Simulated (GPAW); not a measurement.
# Alpha-Ga2S3 ferroelectric layer monolayer: simulated STM images, part 2 of 2

Aim: Tersoff-Hamann images of alpha-Ga2S3 ferroelectric layer monolayer at several biases.

GPAW 26.7.0; GPAW, PAW setups; layer in a repeated cell with vacuum, relaxation of atoms and in-plane cell (the session's first sound run).

So far. Step 2 (Relaxing the atoms): The relaxation lowered the energy of the cell by 0.0697 eV (energies extrapolated to zero smearing; the optimiser's log prints free energies). The largest force left on a free atom is 0.0099 eV/Å.

## Step 3: The slab's potential (continued)

Level of this step: GPAW, PAW setups; slab in vacuum (GPAW).

Tip height over the top atom over a1 and a2. Sample bias 1.5 V, constant current at the mean current 3.5 Å over the top atom.

Ten even steps from '_' (3.36 Å) to '@' (3.57 Å):
```
####################################
####%%%%%%%%%%%%%%%%%%%%%%%%%%######
####%%%%%%@@@@@@@@@@@@%%%%%%########
####%%%%@@@@@@@@@@@@@@%%%%######**##
####%%@@@@@@@@@@@@@@@@%%####********
**##%%@@@@@@@@@@@@@@%%##**++++==++++
**##%%@@@@@@@@@@@@%%##**++========++
**##%%@@@@@@@@@@%%##**==----------==
**##%%@@@@@@@@%%##**==--::::::::--==
**##%%@@@@@@%%##**==--::......::--==
**##%%%%%%%%##**==--::..____..::--==
**##%%%%%%##**++--::..______..::--++
####%%%%####++==--::..____..::--==++
####%%####**++==--::......::--==++**
##########**====--::::::::--====**##
########****++==----------==++****##
##########**++++========++++**######
%%##########**************##########
```
Columns: a1 from 0 to 0.944; rows upwards: a2 from 0 to 0.944.

Local density of states summed over the bias window over a1 and a2. Sample bias 1.5 V, constant height 3.5 Å over the top atom.

Ten even steps from '0' (2.87 × 1e-6 arbitrary) to '9' (4.80 × 1e-6 arbitrary):
```
777777766667777777
777778888888777777
777888888888877777
677899999998776666
678899999988765555
678899999887654445
568899998865443344
568899988654322234
568899886543211234
568898865421000124
578888754310000134
677877643200000234
677776542100001245
677765432100012345
777765432211223456
777765443323344567
777765544444455677
777766655555666777
```
Columns: a1 from 0 to 0.944; rows upwards: a2 from 0 to 0.944.

The layer is gapped, so the Fermi level lies somewhere inside the gap, set by smearing and numerics, and these work functions are no property of the material; the band edges below the vacuum level are. The potential is flat to 7.1e-5 eV/Å where it is read, so the vacuum is wide enough. At -1 V the search found no usable constant-current contour near the set height, so the printed corrugation is no image; it is left out.

## Step 4: A changed run

One more run, with changed settings.

The input, run.py:

```python
import json
import numpy as np
from ase import Atoms
from gpaw import GPAW, PW

slab = Atoms(
    ['S', 'Ga', 'S', 'Ga', 'S'],
    positions=[
        [0.00000, -0.00000, 7.00000],
        [-0.00000, 2.10989, 8.06498],
        [0.00000, 2.10989, 10.30453],
        [1.82722, 1.05494, 11.83906],
        [0.00000, 0.00000, 12.98972]],
    cell=[[3.65444, -0.0, 0.0], [-1.82722, 3.16484, 0.0], [0.0, 0.0, 19.9897]],
    pbc=[True, True, True])

slab.calc = GPAW(mode=PW(400), xc='PBE', kpts={'size': (9, 9, 1), 'gamma': True},
                 occupations={'name': 'fermi-dirac', 'width': 0.05}, nbands='200%',
                 convergence={'density': 1e-05}, maxiter=75,
                 poissonsolver={'dipolelayer': 'xy'},
                 symmetry={'tolerance': 1e-3}, txt='slab.txt')
result = {}
energy = slab.get_potential_energy()
fermi = slab.calc.get_fermi_level()
v = slab.calc.get_electrostatic_potential().mean((0, 1)) - fermi
n = slab.calc.get_pseudo_density().mean((0, 1))
L = slab.cell[2, 2]
z = np.arange(len(v)) * L / len(v)
low, high = slab.positions[:, 2].min(), slab.positions[:, 2].max()
below, above = np.interp([low - 4.8, high + 4.8], z, v)
slopes = [np.interp(x, z, np.gradient(v, z)) for x in (low - 4.8, high + 4.8)]
eps = np.array([[slab.calc.get_eigenvalues(k, s) for k in range(len(slab.calc.get_ibz_k_points()))]
                for s in range(slab.calc.get_number_of_spins())]) - fermi
top, bottom = eps[eps < 0].max(), eps[eps > 0].min()
dipole = slab.get_dipole_moment()[2]
print(f'energy {energy:.4f} eV, Fermi level {fermi:.4f} eV, dipole {dipole:.5f} e A')
print(f'potential 4.8 A off the faces, from the Fermi level: lower {below:.4f} eV, upper {above:.4f} eV')
print(f'slope of the potential there: lower {slopes[0]:.5f}, upper {slopes[1]:.5f} eV/A')
print(f'nearest levels on the mesh: {top:.4f} and {bottom:.4f} eV')
print('magnetic moment', round(slab.get_magnetic_moment(), 3))
result.update(energy=energy, fermi=fermi, dipole=dipole, below=below, above=above, slopes=slopes, edges=[top, bottom],
              z=z.tolist(), v=v.tolist(), n=n.tolist(), positions=slab.positions.tolist(),
              forces=slab.get_forces(apply_constraint=False).tolist(), moments=slab.get_magnetic_moments().tolist())
json.dump(result, open('result.json', 'w'))
```

Command:

```
> OMP_NUM_THREADS=1 OPENBLAS_NUM_THREADS=1 python run.py
```

What it wrote:

```text
AssertionError
```

Run time: 0.96 s. Hardware: 1 thread of AMD EPYC 9B45 (Zen 5), shared host; peak memory 0.13 GiB.

The program refused the input before any cycle.

The fault put into the input: a dipole layer in a cell that repeats along the normal (pbc_z = true).

## Step 5: Outcome

| Item | Value |
| --- | --- |
| work function, upper and lower face (Fermi level placed in the gap by the smearing) | 6.029 and 4.558 eV |
| ionisation energy from the upper face (highest filled level on the mesh) | 6.89 eV |
| electron affinity from the upper face (lowest empty Kohn-Sham level on the mesh) | 5.29 eV |
| dipole along the normal | -0.0943 e Å |
| corrugation at -2 V | 0.325 Å |
| corrugation at 1.5 V | 0.218 Å |

What this shows: The corrugation at constant current is largest at -2 V, where the tip height varies by 0.32 Å over the cell. Negative sample bias images filled states, positive bias empty ones. The two faces differ by 1.5 eV, the step that the slab's dipole makes (e p/(ε0 A) gives 1.5 eV), so the dipole layer is needed. The levels nearest the Fermi level on the mesh lie 1.61 eV apart, so the slab is gapped there: the smearing puts the Fermi level inside the gap, and from either face the ionisation energy is the work function plus 0.86 eV. Both are Kohn-Sham levels on the mesh, and semilocal gaps are too small, so the affinity tends to come out too large and the ionisation energy too small. The images are of Tersoff-Hamann type: an s-wave tip, no tip-sample forces, heights closer than in a microscope. The relaxation of atoms and cell ran in a fully periodic cell without the dipole layer, so the atoms of this polar layer felt a small spurious field. Biases count from a Fermi level whose place in the gap is arbitrary, so only their reach past the band edges has a meaning. The layer's cell and atoms come from the relaxation; spin-orbit coupling and temperature are left out.

[Logs are printed without paths, hosts, clocks, repeated set-up lines and the standing remarks that a program may print on its own settings, such as how far it seeks lower states.]

[Hosts, paths, dates, database ids (printed as entryN), source tags and the programs' standing remarks are cut or masked in the printed files.]
